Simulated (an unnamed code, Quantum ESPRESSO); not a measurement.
# Pools or plane waves? Four cores on 12 slabs and sheets

On four MPI ranks, is it better to split the k-points into pools or to split the plane waves?

Set-up. Quantum ESPRESSO 7.5, PBE; structures as built, not relaxed; open boundaries by ESM (bc1). The level is the vacuum level over the Fermi level, or over the highest filled level of the mesh where there is a gap. The pseudopotential set stands with each system; sheets are single layers. Efficiency is the time an iteration on one rank over four times that on four ranks.

The runs side by side:

```
                         system  one rank (s an iteration)  four pools (s)  one pool (s)  efficiency, four pools  efficiency, one pool  memory, four pools over one
       Au(100), 5 layers [GBRV]                       11.1            3.44          3.22                    0.81                  0.87                          1.2
 Ba(100), 5 layers [PseudoDojo]                        5.5             2.4          1.37                    0.57                  1.01                          1.6
       Cr(110), 5 layers [SG15]                       39.7            13.8          12.3                    0.72                  0.81                          1.3
       Cu(111), 5 layers [GBRV]                       13.8            4.51          4.95                    0.77                  0.70                          1.2
       Fe(100), 5 layers [SSSP]                       17.8            5.98          5.84                    0.74                  0.76                          1.4
Hf(0001), 4 layers [PseudoDojo]                       8.17             2.7          2.47                    0.76                  0.83                          1.5
       Mo(110), 5 layers [GBRV]                       13.2             4.3          4.46                    0.77                  0.74                          1.7
       Rh(100), 5 layers [SSSP]                       8.86            3.17          3.23                    0.70                  0.69                          1.6
 Sr(111), 5 layers [PseudoDojo]                       14.7            6.33          3.45                    0.58                  1.06                          1.9
       Y(0001), 4 layers [SSSP]                       6.67            2.83          2.12                    0.59                  0.79                          1.3
                 1T-GeS2 [GBRV]                       2.36           0.785         0.715                    0.75                  0.83                          1.8
                 1T-HfS2 [GBRV]                       4.84            2.16          1.61                    0.56                  0.75                          0.9
```

**Reading.** Pools are faster on 3 of 12 systems; the median efficiency is 0.73 with four pools and 0.80 with one. Four pools take 1.5 times the memory in the median, since each holds its own grids. Efficiencies above one show the noise of the hosts or cache effects.

Caveats: The hosts were shared and of several kinds, so single rows are rough. Why pools lose where they do (uneven shares of k-points, work that each pool repeats, memory traffic) was not examined. Magnetic sheets, graphene and its kin, series that mix a Fermi level with a valence top, and 2H sheets in mesh series are left out of these tables, since their level hangs on where the mesh or the smearing puts the zero.

Wall times in the study that this comes from, which may hold more runs than are used here (Quantum ESPRESSO's pw.x, SCF), on shared hosts:

| level | formula | atoms | k-mesh | cutoff | hardware | runs | wall time |
| --- | --- | --- | --- | --- | --- | --- | --- |
| PBE | Au; Y | 4 to 5 | 6×6×1 to 8×8×1 | 40 Ry to 45 Ry | 4 MPI ranks of Intel Xeon Platinum 8259CL at 2.50GHz (Skylake/Cascade Lake) | 6 | 51 to 94 s each |
| PBE | Au; Y | 4 to 5 | 6×6×1 to 8×8×1 | 40 Ry to 45 Ry | 2 MPI ranks × 2 threads of Intel Xeon Platinum 8259CL at 2.50GHz (Skylake/Cascade Lake) | 4 | 90 s to 3.6 min each |
| PBE | Au; Y | 4 to 5 | 6×6×1 to 8×8×1 | 40 Ry to 45 Ry | 4 threads of Intel Xeon Platinum 8259CL at 2.50GHz (Skylake/Cascade Lake) | 2 | 4 to 6.2 min each |
| PBE | Au; Y | 4 to 5 | 6×6×1 to 8×8×1 | 40 Ry to 45 Ry | 2 MPI ranks of Intel Xeon Platinum 8259CL at 2.50GHz (Skylake/Cascade Lake) | 2 | 2.1 to 2.6 min each |
| PBE | Au; Y | 4 to 5 | 6×6×1 to 8×8×1 | 40 Ry to 45 Ry | 1 thread of Intel Xeon Platinum 8259CL at 2.50GHz (Skylake/Cascade Lake) | 2 | 3 to 3.7 min each |
| PBE | Ba | 5 | 6×6×1 | 36 Ry | 4 MPI ranks of Intel Xeon 6975P-C (Granite Rapids) | 3 | 52 s to 1.7 min each |
| PBE | Ba | 5 | 6×6×1 | 36 Ry | 2 MPI ranks × 2 threads of Intel Xeon 6975P-C (Granite Rapids) | 2 | 73 s to 3.7 min each |
| PBE | Ba | 5 | 6×6×1 | 36 Ry | 4 threads of Intel Xeon 6975P-C (Granite Rapids) | 1 | 4.8 min |
| PBE | Ba | 5 | 6×6×1 | 36 Ry | 2 MPI ranks of Intel Xeon 6975P-C (Granite Rapids) | 1 | 2.9 min |
| PBE | Ba | 5 | 6×6×1 | 36 Ry | 1 thread of Intel Xeon 6975P-C (Granite Rapids) | 1 | 3.3 min |
| PBE | Cr; Mo | 5 | 10×10×1 to 12×12×1 | 40 Ry to 60 Ry | 4 MPI ranks of Arm Neoverse V1 | 6 | 1.8 to 7.4 min each |
| PBE | Cr; Mo | 5 | 10×10×1 to 12×12×1 | 40 Ry to 60 Ry | 2 MPI ranks × 2 threads of Arm Neoverse V1 | 4 | 2.5 to 21 min each |
| PBE | Cr; Mo | 5 | 10×10×1 to 12×12×1 | 40 Ry to 60 Ry | 4 threads of Arm Neoverse V1 | 2 | 23 to 53 min each |
| PBE | Cr; Mo | 5 | 10×10×1 to 12×12×1 | 40 Ry to 60 Ry | 2 MPI ranks of Arm Neoverse V1 | 2 | 3.5 to 12 min each |
| PBE | Cr; Mo | 5 | 10×10×1 to 12×12×1 | 40 Ry to 60 Ry | 1 thread of Arm Neoverse V1 | 2 | 7.7 to 21 min each |
| PBE | Cu; Rh | 5 | 10×10×1 to 12×12×1 | 40 Ry to 45 Ry | 4 MPI ranks of Intel Xeon Platinum 8488C (Sapphire Rapids) | 6 | 58 to 99 s each |
| PBE | Cu; Rh | 5 | 10×10×1 to 12×12×1 | 40 Ry to 45 Ry | 2 MPI ranks × 2 threads of Intel Xeon Platinum 8488C (Sapphire Rapids) | 4 | 84 s to 4.7 min each |
| PBE | Cu; Rh | 5 | 10×10×1 to 12×12×1 | 40 Ry to 45 Ry | 4 threads of Intel Xeon Platinum 8488C (Sapphire Rapids) | 2 | 5.7 to 7.3 min each |
| PBE | Cu; Rh | 5 | 10×10×1 to 12×12×1 | 40 Ry to 45 Ry | 2 MPI ranks of Intel Xeon Platinum 8488C (Sapphire Rapids) | 2 | 1.7 to 2.4 min each |
| PBE | Cu; Rh | 5 | 10×10×1 to 12×12×1 | 40 Ry to 45 Ry | 1 thread of Intel Xeon Platinum 8488C (Sapphire Rapids) | 2 | 3 to 3.9 min each |
| PBE, spin-polarised | Fe | 5 | 8×8×1 | 45 Ry | 4 MPI ranks of Arm Neoverse V2 | 3 | 2.4 to 2.7 min each |
| PBE, spin-polarised | Fe | 5 | 8×8×1 | 45 Ry | 2 MPI ranks × 2 threads of Arm Neoverse V2 | 2 | 3.2 to 8.9 min each |
| PBE, spin-polarised | Fe | 5 | 8×8×1 | 45 Ry | 4 threads of Arm Neoverse V2 | 1 | 25 min |
| PBE, spin-polarised | Fe | 5 | 8×8×1 | 45 Ry | 2 MPI ranks of Arm Neoverse V2 | 1 | 4.7 min |
| PBE, spin-polarised | Fe | 5 | 8×8×1 | 45 Ry | 1 thread of Arm Neoverse V2 | 1 | 8 min |
| PBE | Hf; Sr | 4 to 5 | 6×6×1 to 12×12×1 | 50 Ry to 56 Ry | 4 MPI ranks of Arm Neoverse V2 | 6 | 69 s to 2.1 min each |
| PBE | Hf; Sr | 4 to 5 | 6×6×1 to 12×12×1 | 50 Ry to 56 Ry | 2 MPI ranks × 2 threads of Arm Neoverse V2 | 4 | 90 s to 5.3 min each |
| PBE | Hf; Sr | 4 to 5 | 6×6×1 to 12×12×1 | 50 Ry to 56 Ry | 4 threads of Arm Neoverse V2 | 2 | 13 min each |
| PBE | Hf; Sr | 4 to 5 | 6×6×1 to 12×12×1 | 50 Ry to 56 Ry | 2 MPI ranks of Arm Neoverse V2 | 2 | 2.5 to 3.6 min each |
| PBE | Hf; Sr | 4 to 5 | 6×6×1 to 12×12×1 | 50 Ry to 56 Ry | 1 thread of Arm Neoverse V2 | 2 | 4.1 to 5.6 min each |
| PBE | GeS2 | 3 | 12×12×1 | 40 Ry | 4 MPI ranks of AMD EPYC 9R45 (Zen 5) | 3 | 14 to 16 s each |
| PBE | GeS2 | 3 | 12×12×1 | 40 Ry | 2 MPI ranks × 2 threads of AMD EPYC 9R45 (Zen 5) | 2 | 20 to 33 s each |
| PBE | GeS2 | 3 | 12×12×1 | 40 Ry | 4 threads of AMD EPYC 9R45 (Zen 5) | 1 | 92 s |
| PBE | GeS2 | 3 | 12×12×1 | 40 Ry | 2 MPI ranks of AMD EPYC 9R45 (Zen 5) | 1 | 26 s |
| PBE | GeS2 | 3 | 12×12×1 | 40 Ry | 1 thread of AMD EPYC 9R45 (Zen 5) | 1 | 40 s |
| PBE | HfS2 | 3 | 6×6×1 | 40 Ry | 4 MPI ranks of Intel Xeon Platinum 8375C at 2.90GHz (Ice Lake) | 3 | 50 to 59 s each |
| PBE | HfS2 | 3 | 6×6×1 | 40 Ry | 2 MPI ranks × 2 threads of Intel Xeon Platinum 8375C at 2.90GHz (Ice Lake) | 2 | 74 to 79 s each |
| PBE | HfS2 | 3 | 6×6×1 | 40 Ry | 4 threads of Intel Xeon Platinum 8375C at 2.90GHz (Ice Lake) | 1 | 2.5 min |
| PBE | HfS2 | 3 | 6×6×1 | 40 Ry | 2 MPI ranks of Intel Xeon Platinum 8375C at 2.90GHz (Ice Lake) | 1 | 82 s |
| PBE | HfS2 | 3 | 6×6×1 | 40 Ry | 1 thread of Intel Xeon Platinum 8375C at 2.90GHz (Ice Lake) | 1 | 2.7 min |

[Logs are printed without paths, hosts, clocks, repeated set-up lines and the standing remarks that a program may print on its own settings, such as how far it seeks lower states.]
